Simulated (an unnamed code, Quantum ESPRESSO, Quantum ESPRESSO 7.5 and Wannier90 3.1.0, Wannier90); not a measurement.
## straight chain of alternating Au and Cl, spacing 2.21 Å: Wannier functions and conductance

Aim: a Wannier model and the conductance steps that follow from it, for this wire: straight chain of alternating Au and Cl, spacing 2.21 Å.

Method: plane-wave DFT, PBE, GBRV ultrasoft pseudopotentials (cross-check by the unnamed code with PAW datasets), in Quantum ESPRESSO 7.5 and Wannier90 3.1.0.

### 1. Set-up

The cell holds 2 atoms: 1 Au and 1 Cl. Its edges and angles: a = 8.000 Å, b = 8.000 Å, c = 4.428 Å, α = 90.0°, β = 90.0°, γ = 90.0°. Vacuum lies along a and b. The structure's axis is c.

### 2. Self-consistent run

The input, scf.in:

```
&control
  prefix = 'scf'
  outdir = './out'
  pseudo_dir = './pseudo'
  calculation = 'scf'
  tprnfor = .true.
/
&system
  ibrav = 0
  nat = 2
  ntyp = 2
  ecutwfc = 34
  ecutrho = 170
  occupations = 'smearing'
  smearing = 'mv'
  degauss = 0.005
/
&electrons
  conv_thr = 1e-07
  mixing_beta = 0.4
  electron_maxstep = 120
  mixing_mode = 'local-TF'
/
ATOMIC_SPECIES
  Au  196.9666  au_pbe_v1.uspp.F.UPF
  Cl  35.4500  cl_pbe_v1.4.uspp.F.UPF
CELL_PARAMETERS angstrom
  8.00000000000000 0.00000000000000 0.00000000000000
  0.00000000000000 8.00000000000000 0.00000000000000
  0.00000000000000 0.00000000000000 4.42840000000000
ATOMIC_POSITIONS crystal
  Au  0.000000000000 0.000000000000 0.000000000000
  Cl  0.000000000000 0.000000000000 0.500000000000
K_POINTS automatic
  1 1 16 0 0 0
```

Launch:

```bash
$ OMP_NUM_THREADS=1 mpirun -n 2 pw.x -nk 1 -in scf.in > scf.out
```

What it wrote:

```text
Program PWSCF v.7.5 starts
[citation notice left out]

     Parallel version (MPI & OpenMP), running on       2 processor cores
     Number of MPI processes:                 2
     Threads/MPI process:                     1

     MPI processes distributed on     1 nodes
[...]
Current dimensions of program PWSCF are:
     Max number of different atomic species (ntypx) = 10
     Max number of k-points (npk) =  40000
     Max angular momentum in pseudopotentials (lmaxx) =  4
     Message from routine setup:
     using ibrav=0 with symmetry is DISCOURAGED, use correct ibrav instead

     R & G space division:  proc/nbgrp/npool/nimage =       2
     Subspace diagonalization in iterative solution of the eigenvalue problem:
     a serial algorithm will be used

     Parallelization info
     --------------------
     sticks:   dense  smooth     PW     G-vecs:    dense   smooth      PW
     Min        1546    1234    348                35839    25625    3848
     Max        1547    1235    349                35840    25626    3849
     Sum        3093    2469    697                71679    51251    7697

     Using Slab Decomposition

     bravais-lattice index     =            0
     lattice parameter (alat)  =      15.1178  a.u.
     unit-cell volume          =    1912.5968 (a.u.)^3
     number of atoms/cell      =            2
     number of atomic types    =            2
     number of electrons       =        18.00
     number of Kohn-Sham states=           13
     kinetic-energy cutoff     =      34.0000  Ry
     charge density cutoff     =     170.0000  Ry
     scf convergence threshold =      1.0E-07
     mixing beta               =       0.4000
     number of iterations used =            8  local-TF  mixing
     Exchange-correlation=  SLA  PW   PBX  PBC
                           (   1   4   3   4   0   0   0)

     celldm(1)=  15.117809  celldm(2)=   0.000000  celldm(3)=   0.000000
     celldm(4)=   0.000000  celldm(5)=   0.000000  celldm(6)=   0.000000

     crystal axes: (cart. coord. in units of alat)
               a(1) = (   1.000000   0.000000   0.000000 )
               a(2) = (   0.000000   1.000000   0.000000 )
               a(3) = (   0.000000   0.000000   0.553550 )

     reciprocal axes: (cart. coord. in units 2 pi/alat)
               b(1) = (  1.000000  0.000000  0.000000 )
               b(2) = (  0.000000  1.000000  0.000000 )
               b(3) = (  0.000000  0.000000  1.806522 )

     PseudoPot. # 1 for Au read from file:
     ./pseudo/au_pbe_v1.uspp.F.UPF
     Pseudo is Ultrasoft + core correction, Zval = 11.0
     Generated by new atomic code, or converted to UPF format
     Using radial grid of  985 points,  7 beta functions with:
                l(1) =   0
                l(2) =   0
                l(3) =   1
                l(4) =   1
                l(5) =   2
                l(6) =   2
                l(7) =   3
     Q(r) pseudized with  6 coefficients,  rinner =    1.900   1.900   1.900
                                                       1.900   1.900   1.900
                                                       1.900

     PseudoPot. # 2 for Cl read from file:
     ./pseudo/cl_pbe_v1.4.uspp.F.UPF
     Pseudo is Ultrasoft + core correction, Zval =  7.0
     Generated by new atomic code, or converted to UPF format
     Using radial grid of  909 points,  6 beta functions with:
                l(1) =   0
                l(2) =   0
                l(3) =   1
                l(4) =   1
                l(5) =   2
                l(6) =   2
     Q(r) pseudized with  8 coefficients,  rinner =    1.300   1.300   1.300
                                                       1.300   1.300

     atomic species   valence    mass     pseudopotential
     Au               11.00   196.96660     Au( 1.00)
     Cl                7.00    35.45000     Cl( 1.00)

     16 Sym. Ops., with inversion, found

   Cartesian axes

     site n.     atom                  positions (alat units)
         1        Au     tau(   1) = (   0.0000000   0.0000000   0.0000000  )
         2        Cl     tau(   2) = (   0.0000000   0.0000000   0.2767750  )

     number of k points=     9  Marzari-Vanderbilt smearing, width (Ry)=  0.0050
                       cart. coord. in units 2pi/alat
        k(    1) = (   0.0000000   0.0000000   0.0000000), wk =   0.1250000
        k(    2) = (   0.0000000   0.0000000   0.1129076), wk =   0.2500000
        k(    3) = (   0.0000000   0.0000000   0.2258152), wk =   0.2500000
        k(    4) = (   0.0000000   0.0000000   0.3387228), wk =   0.2500000
        k(    5) = (   0.0000000   0.0000000   0.4516304), wk =   0.2500000
        k(    6) = (   0.0000000   0.0000000   0.5645380), wk =   0.2500000
        k(    7) = (   0.0000000   0.0000000   0.6774456), wk =   0.2500000
        k(    8) = (   0.0000000   0.0000000   0.7903532), wk =   0.2500000
        k(    9) = (   0.0000000   0.0000000  -0.9032608), wk =   0.1250000

     Dense  grid:    71679 G-vectors     FFT dimensions: (  64,  64,  36)

     Smooth grid:    51251 G-vectors     FFT dimensions: (  60,  60,  32)

     Estimated max dynamical RAM per process >     226.67 MB

     Estimated total dynamical RAM >     453.33 MB

     Check: negative core charge=   -0.000001

     Initial potential from superposition of free atoms

     starting charge      17.9999, renormalised to      18.0000

     negative rho (up, down):  1.569E-02 0.000E+00
     Starting wfcs are   13 randomized atomic wfcs

     total cpu time spent up to now is        2.3 secs

     per-process dynamical memory:    36.0 Mb

     Self-consistent Calculation

     iteration #  1     ecut=    34.00 Ry     beta= 0.40
     Davidson diagonalization with overlap
     ethr =  1.00E-02,  avg # of iterations =  4.8

     Threshold (ethr) on eigenvalues was too large:
     Diagonalizing with lowered threshold

     Davidson diagonalization with overlap
     ethr =  4.79E-04,  avg # of iterations =  2.0

     negative rho (up, down):  1.598E-02 0.000E+00

     total cpu time spent up to now is        5.6 secs

     total energy              =    -148.25771920 Ry
     estimated scf accuracy    <       0.09153542 Ry

     iteration #  2     ecut=    34.00 Ry     beta= 0.40
[...]
negative rho (up, down):  1.605E-02 0.000E+00

[...]
total energy              =    -148.24182647 Ry
     estimated scf accuracy    <       0.03791587 Ry

     iteration #  3     ecut=    34.00 Ry     beta= 0.40
[...]
negative rho (up, down):  1.509E-02 0.000E+00

[...]
total energy              =    -148.24820220 Ry
     estimated scf accuracy    <       0.00216245 Ry

     iteration #  4     ecut=    34.00 Ry     beta= 0.40
[...]
negative rho (up, down):  1.470E-02 0.000E+00

[...]
total energy              =    -148.24824097 Ry
     estimated scf accuracy    <       0.00037188 Ry

     iteration #  5     ecut=    34.00 Ry     beta= 0.40
[...]
negative rho (up, down):  1.494E-02 0.000E+00

[...]
total energy              =    -148.24827312 Ry
     estimated scf accuracy    <       0.00005184 Ry

     iteration #  6     ecut=    34.00 Ry     beta= 0.40
[...]
negative rho (up, down):  1.484E-02 0.000E+00

[...]
total energy              =    -148.24828081 Ry
     estimated scf accuracy    <       0.00005767 Ry

     iteration #  7     ecut=    34.00 Ry     beta= 0.40
[...]
negative rho (up, down):  1.486E-02 0.000E+00

[...]
total energy              =    -148.24829285 Ry
     estimated scf accuracy    <       0.00000083 Ry

     iteration #  8     ecut=    34.00 Ry     beta= 0.40
[...]
negative rho (up, down):  1.486E-02 0.000E+00

[...]
total energy              =    -148.24829352 Ry
     estimated scf accuracy    <       0.00000131 Ry

     iteration #  9     ecut=    34.00 Ry     beta= 0.40
[...]
negative rho (up, down):  1.483E-02 0.000E+00

[...]
total energy              =    -148.24829339 Ry
     estimated scf accuracy    <       0.00000078 Ry

     iteration # 10     ecut=    34.00 Ry     beta= 0.40
[...]
negative rho (up, down):  1.481E-02 0.000E+00

[...]
total energy              =    -148.24829336 Ry
     estimated scf accuracy    <       0.00000017 Ry

     iteration # 11     ecut=    34.00 Ry     beta= 0.40
[...]
negative rho (up, down):  1.482E-02 0.000E+00

[...]
End of self-consistent calculation

          k = 0.0000 0.0000 0.0000 (  6307 PWs)   bands (ev):

   -19.7755  -8.3369  -6.8693  -6.8693  -6.8674  -6.8674  -6.4077  -5.9742
    -5.9733  -2.7436   1.4161   1.9592   1.9592

          k = 0.0000 0.0000 0.1129 (  6359 PWs)   bands (ev):

   -19.7538  -8.6245  -7.2313  -7.2313  -6.4729  -6.4729  -6.2359  -5.9733
    -5.9724  -2.5563   1.4447   1.9529   1.9529

          k = 0.0000 0.0000 0.2258 (  6391 PWs)   bands (ev):

   -19.6904  -9.2463  -7.5553  -7.5553  -6.0535  -6.0535  -5.9708  -5.9699
    -5.9412  -2.0173   1.5323   1.9274   1.9274

          k = 0.0000 0.0000 0.3387 (  6415 PWs)   bands (ev):

   -19.5916  -9.9461  -7.8358  -7.8358  -5.9670  -5.9662  -5.7100  -5.6222
    -5.6222  -1.2052   1.6846   1.8653   1.8653

          k = 0.0000 0.0000 0.4516 (  6400 PWs)   bands (ev):

   -19.4683 -10.6142  -8.0694  -8.0694  -5.9625  -5.9617  -5.5574  -5.1962
    -5.1962  -0.2395   1.7474   1.7474   1.9176

          k = 0.0000 0.0000 0.5645 (  6416 PWs)   bands (ev):

   -19.3366 -11.1932  -8.2534  -8.2534  -5.9580  -5.9573  -5.4596  -4.8000
    -4.8000   0.7310   1.5730   1.5730   2.2691

[...]
the Fermi energy is    -3.2267 ev

!    total energy              =    -148.24829345 Ry
     estimated scf accuracy    <       0.00000004 Ry
     smearing contrib. (-TS)   =      -0.00000000 Ry
     internal energy E=F+TS    =    -148.24829345 Ry

     The total energy is F=E-TS. E is the sum of the following terms:
     one-electron contribution =    -141.15204276 Ry
     hartree contribution      =      78.21844912 Ry
     xc contribution           =     -71.67540854 Ry
     ewald contribution        =     -13.63929127 Ry

     convergence has been achieved in  11 iterations

     negative rho (up, down):  1.482E-02 0.000E+00

     Forces acting on atoms (cartesian axes, Ry/au):

     atom    1 type  1   force =     0.00000000    0.00000000    0.00000000
     atom    2 type  2   force =     0.00000000    0.00000000    0.00000000

     Total force =     0.000000     Total SCF correction =     0.000000

[...]
=------------------------------------------------------------------------------=
   JOB DONE.
=------------------------------------------------------------------------------=
```

Elapsed: 29 s, on 2 MPI ranks of Intel Xeon Platinum 8488C (Sapphire Rapids), shared host; peak memory 0.55 GiB; 58 s of CPU time.

This step gave:

| Quantity | Value |
| --- | --- |
| free energy | -2017.0208 eV |
| Fermi energy | -3.227 eV |

The program's own clock; routines nest. Time by routine:

| routine | wall time (s) | calls |
| --- | --- | --- |
| PWSCF | 28.64 | 1 |
| electrons | 25.65 | 1 |
| sum_band | 8.83 | 12 |
| c_bands | 7.12 | 12 |
| newd | 6.95 | 12 |
| cegterg | 6.33 | 108 |
| h_psi | 5.35 | 375 |
| fftw | 4.74 | 8586 |
| vloc_psi | 4.68 | 375 |
| mix_rho | 3 | 12 |
| init_run | 2 | 1 |
| ffts | 1.42 | 1254 |
| forces | 0.67 | 1 |
| fft | 0.59 | 166 |

The run needed 11 iterations to bring the estimated error under 1e-07 Ry.

### 3. Full uniform mesh without symmetry

Wannier90 needs the states on a whole uniform mesh, listed point by point, without symmetry.

nscf.in, as its differences from the input of step 2:

```diff
@@ -1,7 +1,6 @@
 &control
-  prefix = 'scf'
+  prefix = 'nscf'
   outdir = './out'
   pseudo_dir = './pseudo'
-  calculation = 'scf'
-  tprnfor = .true.
+  calculation = 'nscf'
 /
@@ -16,5 +15,8 @@
   degauss = 0.005
+  nosym = .true.
+  noinv = .true.
+  nbnd = 25
 /
 &electrons
-  conv_thr = 1e-07
+  conv_thr = 1e-09
   mixing_beta = 0.4
@@ -22,2 +24,3 @@
   mixing_mode = 'local-TF'
+  diago_full_acc = .true.
 /
@@ -33,3 +36,11 @@
   Cl  0.000000000000 0.000000000000 0.500000000000
-K_POINTS automatic
-  1 1 16 0 0 0
+K_POINTS crystal
+8
+  0.0000000000 0.0000000000 0.0000000000 0.125
+  0.0000000000 0.0000000000 0.1250000000 0.125
+  0.0000000000 0.0000000000 0.2500000000 0.125
+  0.0000000000 0.0000000000 0.3750000000 0.125
+  0.0000000000 0.0000000000 0.5000000000 0.125
+  0.0000000000 0.0000000000 0.6250000000 0.125
+  0.0000000000 0.0000000000 0.7500000000 0.125
+  0.0000000000 0.0000000000 0.8750000000 0.125
```

Launch:

```bash
$ cp -r out/scf.save out/nscf.save
$ cp out/scf.xml out/nscf.xml
$ OMP_NUM_THREADS=1 mpirun -n 2 pw.x -nk 1 -in nscf.in > nscf.out
```

What it wrote:

```text
[banner, memory and clock lines left out]
Program PWSCF v.7.5 starts
[citation notice left out]

[...]
bravais-lattice index     =            0
     lattice parameter (alat)  =      15.1178  a.u.
     unit-cell volume          =    1912.5968 (a.u.)^3
     number of atoms/cell      =            2
     number of atomic types    =            2
     number of electrons       =        18.00
     number of Kohn-Sham states=           25
     kinetic-energy cutoff     =      34.0000  Ry
     charge density cutoff     =     170.0000  Ry
     Exchange-correlation=  SLA  PW   PBX  PBC
                           (   1   4   3   4   0   0   0)

[...]
PseudoPot. # 1 for Au read from file:
     ./pseudo/au_pbe_v1.uspp.F.UPF
     Pseudo is Ultrasoft + core correction, Zval = 11.0
     Generated by new atomic code, or converted to UPF format
     Using radial grid of  985 points,  7 beta functions with:
                l(1) =   0
                l(2) =   0
                l(3) =   1
                l(4) =   1
                l(5) =   2
                l(6) =   2
                l(7) =   3
     Q(r) pseudized with  6 coefficients,  rinner =    1.900   1.900   1.900
                                                       1.900   1.900   1.900
                                                       1.900

     PseudoPot. # 2 for Cl read from file:
     ./pseudo/cl_pbe_v1.4.uspp.F.UPF
     Pseudo is Ultrasoft + core correction, Zval =  7.0
     Generated by new atomic code, or converted to UPF format
     Using radial grid of  909 points,  6 beta functions with:
                l(1) =   0
                l(2) =   0
                l(3) =   1
                l(4) =   1
                l(5) =   2
                l(6) =   2
     Q(r) pseudized with  8 coefficients,  rinner =    1.300   1.300   1.300
                                                       1.300   1.300

     atomic species   valence    mass     pseudopotential
     Au               11.00   196.96660     Au( 1.00)
     Cl                7.00    35.45000     Cl( 1.00)

     No symmetry found

[...]
number of k points=     8  Marzari-Vanderbilt smearing, width (Ry)=  0.0050
[...]
Dense  grid:    71679 G-vectors     FFT dimensions: (  64,  64,  36)

     Smooth grid:    51251 G-vectors     FFT dimensions: (  60,  60,  32)

     Check: negative core charge=   -0.000001

     The potential is recalculated from file :
     ./out/nscf.save/charge-density

     negative rho (up, down):  1.482E-02 0.000E+00
     Starting wfcs are   13 randomized atomic wfcs +   12 random wfcs

     Band Structure Calculation
     Davidson diagonalization with overlap

     ethr =  5.56E-12,  avg # of iterations = 62.8

     End of band structure calculation

          k = 0.0000 0.0000 0.0000 (  6307 PWs)   bands (ev):

   -19.7758  -8.3369  -6.8697  -6.8697  -6.8648  -6.8648  -6.4052  -5.9715
    -5.9706  -2.7427   1.4161   1.9593   1.9593   2.7378   4.2408   4.5365
     4.7954   4.7954   7.0555   7.4616   7.5526   7.7399   7.7399   8.2391
     8.2391

          k = 0.0000 0.0000 0.2258 (  6391 PWs)   bands (ev):

   -19.6906  -9.2458  -7.5543  -7.5543  -6.0523  -6.0523  -5.9681  -5.9672
    -5.9392  -2.0165   1.5323   1.9276   1.9276   2.8488   4.3345   4.5817
     4.7746   4.7746   6.2331   6.9165   6.9165   7.3574   7.6906   8.7108
     8.7346

[...]
the Fermi energy is    -3.6537 ev
     (compare with:    -3.2267 eV, computed in scf)

[...]
```

Elapsed: 18 s, on 2 MPI ranks; peak memory 0.24 GiB.

This step gave:

| Item | Value |
| --- | --- |
| Fermi energy | -3.654 eV |

The program's own clock; routines nest. Time by routine:

| routine | wall time (s) | calls |
| --- | --- | --- |
| PWSCF | 17.06 | 1 |
| electrons | 15.3 | 1 |
| c_bands | 15.29 | 1 |
| cegterg | 14.89 | 31 |
| h_psi | 10.08 | 541 |
| vloc_psi | 8.72 | 541 |
| fftw | 7.2 | 15036 |
| init_run | 1.42 | 1 |
| h_psi:calbec | 0.74 | 541 |
| calbec | 0.74 | 541 |
| add_vuspsi | 0.53 | 541 |
| hinit0 | 0.52 | 1 |
| s_psi | 0.5 | 541 |
| cdiaghg | 0.48 | 510 |

(Part 1 of 5 ends here.)

[Logs are printed without paths, hosts, clocks, repeated set-up lines and the standing remarks that a program may print on its own settings, such as how far it seeks lower states.]

[Hosts, paths, dates, database ids (printed as entryN), source tags and the programs' standing remarks are cut or masked in the printed files.]

[Maps of the electrostatic potential energy from the unnamed code leave out the sawtooth potential of an applied field or a dipole correction, so their vacuum need not be flat; planar profiles and work functions include it.]
